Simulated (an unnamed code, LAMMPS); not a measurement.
# Amorphous Si0.7Ge0.3 (120 atoms) in motion, part 3 of 3

Wanted: a short trajectory of amorphous Si0.7Ge0.3 (120 atoms) with its pair distributions.

unnamed code; Kohn-Sham DFT, PBE, PAW (set soft_2), plane waves.

The cell: 84 Si and 36 Ge. The quench rate of 10 K/ps is orders of magnitude faster than experiment. The network of bonds at the start is that of the classical potential that made the cell. Sampling is at Γ alone, for a cell whose shortest periodic width is 14 Å.

So far. Step 4 (Dynamics started at 400 K): Over the second half of 260 fs the temperature averages 330 K, rising from about 299 to 376 K (means over the first and last quarter of that half). The conserved energy stays within 0.11 meV/atom, peak to peak. From first frame to last Ge has the largest mean square displacement, 0.14 Å² at the end; the farthest move is 0.99 Å. The mean temperature of 330 K lies well off the 400 K of the input, so the thermostat hasn't yet brought the run to equilibrium.

## 6. Single point at the last frame

The last frame is solved again with fuller output, to read the electronic structure of a thermally displaced geometry.

The input, input.yaml:

```yaml
crystal:
  lattice:
    - [13.7704, 0.0, 0.0]
    - [0.0, 13.7704, 0.0]
    - [0.0, 0.0, 13.7704]
  atoms:
    - { symbol: Si, position: [0.6802, 0.75509, 0.58366] }
    - { symbol: Si, position: [0.9002, 0.44332, 0.98946] }
    - { symbol: Si, position: [0.9262, 0.34054, 0.67037] }
    - { symbol: Si, position: [0.89497, 0.4262, 0.16538] }
    - { symbol: Si, position: [0.90985, 0.6495, 0.71619] }
    - { symbol: Si, position: [0.89132, 0.9797, 0.50387] }
    - { symbol: Si, position: [0.11954, 0.80858, 0.56492] }
    - { symbol: Si, position: [0.32906, 0.99357, 0.64587] }
    - { symbol: Si, position: [0.8315, 0.88107, 0.91501] }
    - { symbol: Si, position: [0.33351, 0.92471, 0.16782] }
    - { symbol: Si, position: [0.71548, 0.75179, 0.40367] }
    - { symbol: Si, position: [0.49476, 0.62621, 0.50304] }
    - { symbol: Si, position: [0.64209, 0.40649, 0.13622] }
    - { symbol: Si, position: [0.44889, 0.69468, 0.23598] }
    - { symbol: Si, position: [0.23168, 0.31033, 0.13838] }
    - { symbol: Si, position: [0.10408, 0.89885, 0.88406] }
    - { symbol: Si, position: [0.44342, 0.42038, 0.93836] }
    - { symbol: Si, position: [0.75187, 0.92983, 0.40618] }
    - { symbol: Si, position: [0.75559, 0.49039, 0.2335] }
    - { symbol: Si, position: [0.61102, 0.89428, 0.13322] }
    - { symbol: Si, position: [0.15503, 0.45802, 0.14304] }
    - { symbol: Si, position: [0.86622, 0.53123, 0.4908] }
    - { symbol: Si, position: [0.23402, 0.08494, 0.36881] }
    - { symbol: Si, position: [0.88771, 0.69177, 0.42702] }
    - { symbol: Si, position: [0.47858, 0.95853, 0.22742] }
    - { symbol: Si, position: [0.1056, 0.65078, 0.97164] }
    - { symbol: Si, position: [0.92694, 0.05544, 0.68625] }
    - { symbol: Si, position: [0.14332, 0.24944, 0.53797] }
    - { symbol: Si, position: [0.11807, 0.08791, 0.48507] }
    - { symbol: Si, position: [0.29966, 0.05096, 0.06188] }
    - { symbol: Si, position: [0.05648, 0.80099, 0.20184] }
    - { symbol: Si, position: [0.89143, 0.22408, 0.36276] }
    - { symbol: Si, position: [0.18319, 0.70972, 0.1211] }
    - { symbol: Si, position: [0.98318, 0.30846, 0.49749] }
    - { symbol: Si, position: [0.58464, 0.86078, 0.84238] }
    - { symbol: Si, position: [0.33044, 0.55336, 0.9081] }
    - { symbol: Si, position: [0.00984, 0.13379, 0.14813] }
    - { symbol: Si, position: [0.97209, 0.07556, 0.39753] }
    - { symbol: Si, position: [0.58001, 0.47136, 0.47751] }
    - { symbol: Si, position: [0.90339, 0.73057, 0.14137] }
    - { symbol: Si, position: [0.94662, 0.13028, 0.98146] }
    - { symbol: Si, position: [0.36654, 0.37603, 0.69756] }
    - { symbol: Si, position: [0.52221, 0.75072, 0.3822] }
    - { symbol: Si, position: [0.61645, 0.99272, 0.49461] }
    - { symbol: Si, position: [0.32353, 0.53982, 0.73499] }
    - { symbol: Si, position: [0.40803, 0.53149, 0.27057] }
    - { symbol: Si, position: [0.64052, 0.16362, 0.51606] }
    - { symbol: Si, position: [0.60367, 0.64488, 0.69534] }
    - { symbol: Si, position: [0.46633, 0.15587, 0.88296] }
    - { symbol: Si, position: [0.34166, 0.06394, 0.80675] }
    - { symbol: Si, position: [0.95313, 0.82591, 0.52028] }
    - { symbol: Si, position: [0.96264, 0.96145, 0.98257] }
    - { symbol: Si, position: [0.477, 0.20901, 0.48484] }
    - { symbol: Si, position: [0.25062, 0.57571, 0.21638] }
    - { symbol: Si, position: [0.16068, 0.97124, 0.60163] }
    - { symbol: Si, position: [0.41425, 0.83958, 0.64107] }
    - { symbol: Si, position: [0.39202, 0.50416, 0.44862] }
    - { symbol: Si, position: [0.69442, 0.14711, 0.24446] }
    - { symbol: Si, position: [0.08679, 0.21264, 0.92649] }
    - { symbol: Si, position: [0.01048, 0.46182, 0.42645] }
    - { symbol: Si, position: [0.74451, 0.25025, 0.12971] }
    - { symbol: Si, position: [0.48656, 0.3849, 0.21279] }
    - { symbol: Si, position: [0.01726, 0.49447, 0.25218] }
    - { symbol: Si, position: [0.76972, 0.21185, 0.95646] }
    - { symbol: Si, position: [0.8189, 0.94417, 0.74761] }
    - { symbol: Si, position: [0.1707, 0.50341, 0.97307] }
    - { symbol: Si, position: [0.39315, 0.33067, 0.07827] }
    - { symbol: Si, position: [0.34702, 0.7597, 0.10955] }
    - { symbol: Si, position: [0.64467, 0.33402, 0.75427] }
    - { symbol: Si, position: [0.01035, 0.99161, 0.24558] }
    - { symbol: Si, position: [0.85283, 0.70998, 0.87278] }
    - { symbol: Si, position: [0.57534, 0.89365, 0.63874] }
    - { symbol: Si, position: [0.47831, 0.94001, 0.39559] }
    - { symbol: Si, position: [0.67479, 0.70452, 0.8444] }
    - { symbol: Si, position: [0.16393, 0.16942, 0.08196] }
    - { symbol: Si, position: [0.44368, 0.66241, 0.66401] }
    - { symbol: Si, position: [0.90484, 0.25733, 0.20061] }
    - { symbol: Si, position: [0.61057, 0.47234, 0.98121] }
    [... 36 atom lines left out ...]
    - { symbol: Ge, position: [0.18922, 0.93569, 0.27759] }
    - { symbol: Ge, position: [0.67163, 0.93776, 0.97203] }
    - { symbol: Ge, position: [0.7541, 0.66509, 0.2378] }
    - { symbol: Ge, position: [0.59742, 0.64283, 0.9883] }
    - { symbol: Ge, position: [0.82754, 0.49754, 0.66853] }
    - { symbol: Ge, position: [0.082, 0.69502, 0.69437] }
kpoints:
  mp_grid: { grid: [1, 1, 1] }
hamiltonian:
  xc: pbe
scf:
  occupations: { method: gaussian, width: 0.05 }
output:
  forces: true
  stress: true
  populations: true
  dos:
    method: { smearing: { sigma: 0.15 } }
    de: 0.1
    projected: { site_lists: { Ge: [Ge], Si: [Si] } }
  eigenvalues: true
  write_density: true
  write_potential: true
  volumetric_format: npy
  elf: true
```

Started as:

```bash
> dft run input.yaml --threads 4 --pin off --max-ram 15872MiB --backend cpu --events-out ev --progress --plain --runs-dir out
```

Numbers of over 12 decimals in the logs are rounded to 6 here.

Log:

```text
[...]
Crystal: 120 atoms, lattice volume = 2611.197 Å³
Basis set: ecut = 420 eV, 50883 PW (Γ), exchange–correlation on 192×192×192 points (8 copies of the dense FFT grid, shifted against one another)
Bands: 540, of which v1, the nominal top of the filled ones, is band 420 counted from 1 (419 counted from 0)
Symmetry: 1 space group operations
[...]
k-points: 1
[...]
SCF iter   1: F=—  HF=-207995.409513 eV  |F-HF|=—  |Δ(HF+E_count)|=         —  Δρ=3.51e-3  dr2=1.04e0  ethr=1.77e-3  ⟨swp⟩=6.0  Hψ=2184  notcnv=0  defer=31
[...]
SCF iter  11: F=-207995.248757 eV  HF=-207995.248757 eV  |F-HF|=1.14e-8  |Δ(HF+E_count)|=   1.46e-9  Δρ=6.10e-7  dr2=2.04e-8  ethr=1.19e-11  ⟨swp⟩=16.0  Hψ=4039  notcnv=0
SCF 1 converged in 11 iterations: F = -207995.248757 eV  dr2 = 2.04e-8
[...]
SCF converged after 11 iterations
Free energy (F): -207995.248757 eV
[...]
Internal energy: -207995.229028 eV  (E = F + TS)
E sigma→0 (E₀):  -207995.238892 eV
Entropy (-TS):   -0.019729 eV (-0.164 meV/atom)
Fermi energy:    6.603117 eV
[...]
--- Forces (eV/Å), atoms counted from 1 ---
  atom   1  Si    -0.32123759     0.26399348    -0.03381872
  atom   2  Si     0.33161825     0.21555128    -0.44628539
  atom   3  Si    -0.04998500     0.20774800    -1.01625610
  atom   4  Si     0.08167043    -0.59862357    -0.49600340
  atom   5  Si    -0.38949990     1.07420246     0.35028746
  atom   6  Si    -0.48387006    -0.06682665     0.31017100
  atom   7  Si    -0.49248895     0.48050806    -0.55042491
  atom   8  Si    -0.06166267    -0.20025390    -0.32269210
  atom   9  Si     0.19599061    -0.13547366    -1.28673649
  atom  10  Si    -1.57599374    -0.64197339    -0.35706066
  atom  11  Si     0.38595764     0.69832316     0.23776196
  atom  12  Si     0.20866574     0.06377921    -0.28012163
  atom  13  Si     0.20782201    -0.53631010     0.57627634
  atom  14  Si     0.61190938    -0.04213701     0.06457075
[...]
atom 119  Ge     0.80808881    -0.20775643    -0.73987188
  atom 120  Ge     0.12359259    -0.46737103    -0.03970505
  max |Σ_I F_I| component: 1.93e-5 eV/Å
--- Stress (GPa, compression-positive) ---
       -1.397993       0.409611       0.106000
        0.409611      -0.619482      -0.570155
        0.106000      -0.570155      -0.752040
  P = ⅓ Tr σ = -0.9232 GPa (-9.232 kbar)
--- Band table (eV) ---
[...]
--- Löwdin populations: 120 sites ---
  site symbol       q [e]
     0     Si      3.9455
     1     Si      3.9307
     2     Si      3.9088
[...]
119     Ge     13.9857
  spilling = 0.005542 (of n_electrons = 840.000000)
```

Wall time 67 s (4 threads of Arm Neoverse V2, shared host); peak memory 3.7 GiB; 4.3 min of CPU time.

Numbers from this run:

| Property | Result |
| --- | --- |
| free energy | -207995.2488 eV |
| free energy per atom | -1733.2937 eV/atom |
| SCF cycles | 11 |
| pressure | -0.9232 GPa |
| r.m.s. force component | 0.5199 eV/Å |
| longest force | 1.739 eV/Å |
| Fermi energy | 6.603 eV |
| levels partly filled by over 2 per cent | 2 |
| spilling of the projection | 0.005542 |

Neighbours are counted within 3.02 Å (Si-Si), 3.08 Å (Si-Ge), 2.98 Å (Ge-Ge), the cutoffs taken from the dynamics.

Length of the force by element and coordination:

```tsv
element	coordination	atoms	mean length of the force (eV/Å)	spread	least	most
Ge	all	36	0.832	0.362	0.256	1.63
Ge	3	1	0.495	0	0.495	0.495
Ge	4	29	0.835	0.368	0.256	1.63
Ge	5	6	0.872	0.334	0.414	1.33
Si	all	84	0.806	0.395	0.188	1.74
Si	4	71	0.827	0.405	0.213	1.74
Si	5	11	0.638	0.305	0.188	1.30
Si	6	2	0.988	0.146	0.841	1.13
```

Löwdin charges by element and coordination (they lack the spilled electrons, 0.039 e an atom on average):

```tsv
element	coordination	atoms	mean charge (e)	spread	least	most
Ge	all	36	-0.016	0.0305	-0.108	0.0345
Ge	3	1	-0.0767	0	-0.0767	-0.0767
Ge	4	29	-0.0147	0.0304	-0.108	0.0345
Ge	5	6	-0.0126	0.0217	-0.0528	0.0085
Si	all	84	0.0623	0.0244	0.0116	0.124
Si	4	71	0.0604	0.0229	0.0116	0.124
Si	5	11	0.0744	0.0313	0.0156	0.124
Si	6	2	0.0631	0.0117	0.0514	0.0748
```

States in the cell by windows of 0.5 eV, zero at the Fermi level; the larger projections on atomic orbitals stand beside the total:

```tsv
from (eV)	to (eV)	total	Si p	Ge p	Si s	Ge s
-10	-9.5	16.0	3.4	1.4	7.0	4.1
-9.5	-9	20.8	4.7	1.9	9.0	5.0
-9	-8.5	20.5	5.2	2.0	9.0	4.1
-8.5	-8	17.0	4.7	1.9	7.5	2.8
-8	-7.5	13.5	4.0	1.6	5.7	2.2
-7.5	-7	12.0	3.7	1.5	4.8	1.9
-7	-6.5	16.0	5.6	2.1	5.7	2.5
-6.5	-6	16.4	6.1	2.4	5.5	2.3
-6	-5.5	15.0	6.3	2.3	4.9	1.4
-5.5	-5	19.1	8.6	3.2	5.3	1.9
-5	-4.5	14.4	7.2	2.7	3.4	1.0
-4.5	-4	17.5	10.5	4.2	2.0	0.6
-4	-3.5	30.2	19.6	7.6	2.0	0.7
-3.5	-3	32.7	21.1	8.6	2.0	0.8
-3	-2.5	34.5	22.5	9.2	1.8	0.7
-2.5	-2	35.9	23.2	9.9	1.7	0.7
-2	-1.5	35.1	22.3	10.2	1.5	0.6
-1.5	-1	27.0	17.0	7.8	1.2	0.6
-1	-0.5	20.4	12.3	6.2	1.0	0.5
-0.5	0	12.5	6.8	3.7	1.0	0.6
0	0.5	12.5	6.0	2.9	2.0	0.9
0.5	1	17.4	8.3	3.3	2.9	1.6
1	1.5	25.7	12.1	5.0	4.3	2.0
1.5	2	35.5	16.8	6.7	5.8	2.2
2	2.5	35.5	17.0	7.0	4.9	2.0
2.5	3	37.8	17.9	7.6	4.6	1.8
```

Between -26 and -10 eV lie 414 more states.

The levels nearest the highest filled one (over half full), pooled over k-points and spins:

```tsv
level less the highest filled one (eV)	occupation
-0.387	2
-0.287	2
-0.257	2
-0.196	2
-0.138	2
0	1.85
0.103	0.144
0.163	0.002
0.229	0
0.374	0
0.396	0
0.459	0
```

ELF in the ab plane at fractional z = 0.141, with atoms of Si and Ge within 0.2 Å of it. It is the smooth field of the valence electrons, not physical close to the nuclei.

Ten even steps from '0' (0.02) to '9' (0.93), each cell a mean:
```
221100001478976665456765555444455433443
211100012465433565578985467643454200234
234421001256676643357853336531244200233
577764210137999741013677776410035555433
887888654456777642002577876310026888766
876899866888434674224432234311146765578
633588534788657886455410024543357744467
211366555765445654455532245543456766675
000135788874211112223344443333222345542
000001357776421000000001000112210001100
011122457765532100000000001123211000000
224664578753211111100001235554444433443
336863336631000112222244568875467644665
225764456531011345545676335774356533465
102568999865545799866897434663124445553
100147997458876799975677679986323578864
200014653337875577642123579986676667765
421125787545433443210000247633489875676
755556898742112333332210147753478876888
458997666520012334665532247887544445787
337998666532223345665444334665210013553
446766566654443223554443211221100002465
775311123566763101233210000111110000246
443100001479986322233211111223333322223
```
Columns run along a (13.8 Å), rows up along b (13.8 Å). Atoms in or near the plane, at fractional coordinates: Si at (0.64, 0.41), Si at (0.23, 0.31), Si at (0.61, 0.89), Si at (0.16, 0.46), Si at (0.01, 0.13), Si at (0.90, 0.73), Si at (0.74, 0.25), Ge at (0.89, 0.91), Ge at (0.60, 0.73).

Electrostatic potential energy in the ab plane at fractional z = 0.141, with atoms of Si and Ge within 0.2 Å of it. With pseudopotentials it is smooth inside the atoms' cores, unlike the true potential.

Ten even steps from '0' (-45 eV) to '9' (10 eV), each cell a mean:
```
999999999997546899999988889999998766789
999999999984002689999852147999997322369
999999999986335799999720016899997422369
988899999999888999999864358999999766789
876789999998655789999987789999999887889
887888656887301489999743358999998621268
999985001688634689998631137999998400048
999986212689988999999854468999999753579
999999878899999999999999999999999999999
999999999888999999999999999999999999999
999999998888999999999999999999999999999
999975568999999999999999999999999999999
999830005899999999999998767899998744689
999841026899999999889984101689997400269
999987777889999888888884001689998633589
999999862137887778889998657899999988899
999999730005888778999999998755689988899
999999874357999999999999998400168876789
899998888899999999999999998510268887888
347887668999999988899999999877899999875
003788778999999998888899999999999999850
126899999999999999988899999999999999973
889999999998899999999999999999999999998
999999999998889999999999999999999999999
```
Columns run along a (13.8 Å; values clipped at the 3rd and 97th percentile), rows up along b (13.8 Å). Atoms in or near the plane, at fractional coordinates: Si at (0.64, 0.41), Si at (0.23, 0.31), Si at (0.61, 0.89), Si at (0.16, 0.46), Si at (0.01, 0.13), Si at (0.90, 0.73), Si at (0.74, 0.25), Ge at (0.89, 0.91), Ge at (0.60, 0.73).

Mean Löwdin charges: Ge -0.02, Si +0.06 e (they miss 0.55 % of the electrons, so they add up to more than the cell's charge). Charges this small depend on the projection, at times even in sign. Within 0.4 eV of the Fermi level the largest share is Si p (54 % of the projected weight).

The surroundings of Ge104, which has 3 bonded neighbours where the commonest count for Ge is 4, nearest first, numbered as they follow in the input and with coordinates relative to it.

```tsv
atom	x	y	z	distance (Å)	bonds	Löwdin charge (e)	Fx	Fy	Fz (eV/Å)
Ge104	0.00	0.00	0.00	0.00	3	-0.08	-0.41	0.00	0.27
Si16	-1.07	2.12	0.63	2.46	4	0.09	0.45	-0.01	0.65
Si26	-1.05	-1.29	1.83	2.48	4	0.07	0.15	1.38	0.14
Ge120	-1.37	-0.68	-1.98	2.51	4	0.01	0.12	-0.47	-0.04
Ge88	3.06	1.12	0.27	3.27	4	-0.07	0.10	-0.18	-0.24
Ge98	1.40	2.80	1.19	3.35	4	-0.03	-0.35	-0.10	-0.59
Si36	2.05	-2.63	0.96	3.47	4	0.04	0.21	-1.02	0.04
Si45	1.95	-2.82	-1.43	3.71	4	0.06	0.44	0.43	-0.38
Si66	-0.15	-3.32	1.85	3.81	4	0.04	0.37	-1.28	0.44
Ge100	-0.27	-2.85	-2.51	3.81	4	0.02	0.19	0.03	-0.18
Si81	3.33	-0.81	1.78	3.86	4	0.07	-0.14	0.33	0.08
Si33	0.02	-0.48	3.89	3.92	4	0.03	-0.06	-0.39	-0.35
Si7	-0.86	0.88	-3.77	3.96	4	0.02	-0.49	0.48	-0.55
Ge114	-1.35	3.63	-1.18	4.05	4	-0.02	-0.18	0.64	-0.76
```

The column of bonds counts only the pairs Si-Si within 3.02 Å, Si-Ge within 3.08 Å, Ge-Ge within 2.98 Å; other neighbours, such as metal atoms beside each other in a compound, aren't counted, and periodic images can show an atom twice.

## 7. Summary of results

| Property | Result |
| --- | --- |
| mean temperature, second half | 329.9 K |
| temperature swing, second half | 31.72 K |
| slope of the conserved energy against time, by least squares | 0.1326 meV/atom/ps |
| free energy per atom | -1733.2937 eV/atom |
| pressure | -0.9232 GPa |
| r.m.s. force component | 0.5199 eV/Å |
| wall time of the 3 DFT runs | 47 min |

In words: Over the second half of 260 fs the temperature averages 330 K, rising from about 299 to 376 K (means over the first and last quarter of that half). The conserved energy stays within 0.11 meV/atom, peak to peak. The mean temperature of 330 K lies well off the 400 K of the input, so the thermostat hasn't yet brought the run to equilibrium. The count of bonds goes from 248 in the first frame to 250 in the last, by one set of cutoffs: 1 pairs passed out of them and 3 came within. The run spans 0.26 ps, too short for its means to be equilibrium values. Counting bonds as in the table, 81 % of Ge atoms have 4 and 85 % of Si atoms have 4 bonded neighbours. Counting bands leaves a spacing of only 0.10 eV (at Γ alone), which the smearing bridges: 2 levels are partly filled by over 2 %, so a gap, if any, is small at this level.

Caveats: The network of bonds at the start is that of the classical potential that made the cell; in DFT 1 of its 248 bonded pairs passed out of the cutoffs and 3 came within them. The pressure of a single frame lacks the kinetic term, about 0.21 GPa here.

[Logs are printed without paths, hosts, clocks, repeated set-up lines and the standing remarks that a program may print on its own settings, such as how far it seeks lower states.]

[Hosts, paths, dates, database ids (printed as entryN), source tags and the programs' standing remarks are cut or masked in the printed files.]
